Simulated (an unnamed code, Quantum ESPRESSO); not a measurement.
# 1T-ZrS2, 2 layers, AA stacking against a metal electrode: the electrode's level over the Fermi level at a withheld member of a series

Method. Quantum ESPRESSO 7.5, PBE, GBRV ultrasoft. The slab is relaxed neutral under PBE-D3(BJ), then held. ESM with bc3: vacuum below and a metal electrode about 6 Å above the top atoms. Fermi-Dirac smearing of 0.004 Ry and a dense mesh. Charges are set per cell from the starting area. The series steps the charge of the slab (positive: electrons removed).

| charge of the slab | electrode's level over the Fermi level (eV) |
| --- | --- |
| 1 ×10¹³ e/cm² | 7.381 |
| 2 ×10¹³ e/cm² | 8.451 |
| 3 ×10¹³ e/cm² | 9.502 |
| 4.5 ×10¹³ e/cm² | 11.069 |
| 6 ×10¹³ e/cm² | 12.630 |
| 7 ×10¹³ e/cm² | 13.670 |

One more run was made and is withheld. What is the electrode's level over the Fermi level at 8 ×10¹³ e/cm²?

By hand: The rows at 6 ×10¹³ e/cm² and 7 ×10¹³ e/cm² give a slope of (13.670 − (12.630))/(7 − (6)) = 1.04, so a straight line gives 14.710 eV. A parabola through these and the row at 4.5 ×10¹³ e/cm² gives 14.709 eV.

**Check.** 14.709 eV. The line misses by +0.001 and the parabola by 0.000 eV. Both misses are under 5 % of the step from the nearer row.

**Limits.** Vacuum fills the gap; ions don't answer the charge; added electrons can spill towards the electrode at the most negative charges. Charges count on the starting cell, which the relaxation changed by some per cent. Members without a usable value, or on the other side of zero field or charge, are not listed.

Measured cost of this study's runs, whether or not they are used above (Quantum ESPRESSO's pw.x, SCF, PBE, ZrS2, 6 atoms, k-mesh 24×24×1, cutoff 40 Ry): 10 runs, 3 to 4.9 min each, on 4 MPI ranks of Intel Xeon Platinum 8488C (Sapphire Rapids), shared host.
